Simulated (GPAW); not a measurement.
Entries from a set of simulations; values are calculated unless marked as measured.

### Work function of CrSi2P4 monolayer at several levels

The cell holds 7 atoms: 4 P, 2 Si and 1 Cr. Its edges and angles: a = 3.414 Å, b = 3.414 Å, c = 23.302 Å, α = 90.0°, β = 90.0°, γ = 120.0°. Vacuum lies along c.

```xyz
7
Lattice="3.4139 0.0000 0.0000 -1.7069 2.9565 0.0000 0.0000 0.0000 23.3019" Properties=species:S:1:pos:R:3
P     0.0000    0.0000    7.0000
Si    0.0000    1.9710    8.0603
P     0.0000    1.9710   10.3326
Cr    0.0000    0.0000   11.6509
P     0.0000    1.9710   12.9693
Si    0.0000    1.9710   15.2416
P     0.0000    0.0000   16.3019
```

```
method                              : GPAW, PAW setups; slab in vacuum (and 2 further levels or steps)
program                             : GPAW 26.7.0
settings of one run                 : mode pw, cutoff 400 eV, PBE, k mesh (9, 9), fermi-dirac smearing, smearing width 0.05 eV, nbands 200, dipole on, probe 4.8 Å, vac 7 Å
cost                                : 10 runs, 31 min in all on 1 thread of Intel Xeon Platinum 8488C (Sapphire Rapids), shared host (the runs of this entry)
notes                               : This run has no spin polarisation, although Cr can carry a moment. The runs had no spin polarisation, so a magnetic state, which thin layers of d-metal atoms can have, wasn’t tested. The layer’s cell and atoms come from the relaxation; spin-orbit coupling and temperature are left out.
work function, upper and lower face : 5.205 and 5.198 eV
dipole along the normal             : -2.9e-4 e Å
```

With plane waves and PBE the work function is 5.20 eV on the upper face and 5.20 eV on the lower. Over the sound runs of the table the upper face's work function spans 5.001 (lcao) to 5.552 eV (vdW-DF2).

[Logs are printed without paths, hosts, clocks, repeated set-up lines and the standing remarks that a program may print on its own settings, such as how far it seeks lower states.]

[Hosts, paths, dates, database ids (printed as entryN), source tags and the programs' standing remarks are cut or masked in the printed files.]
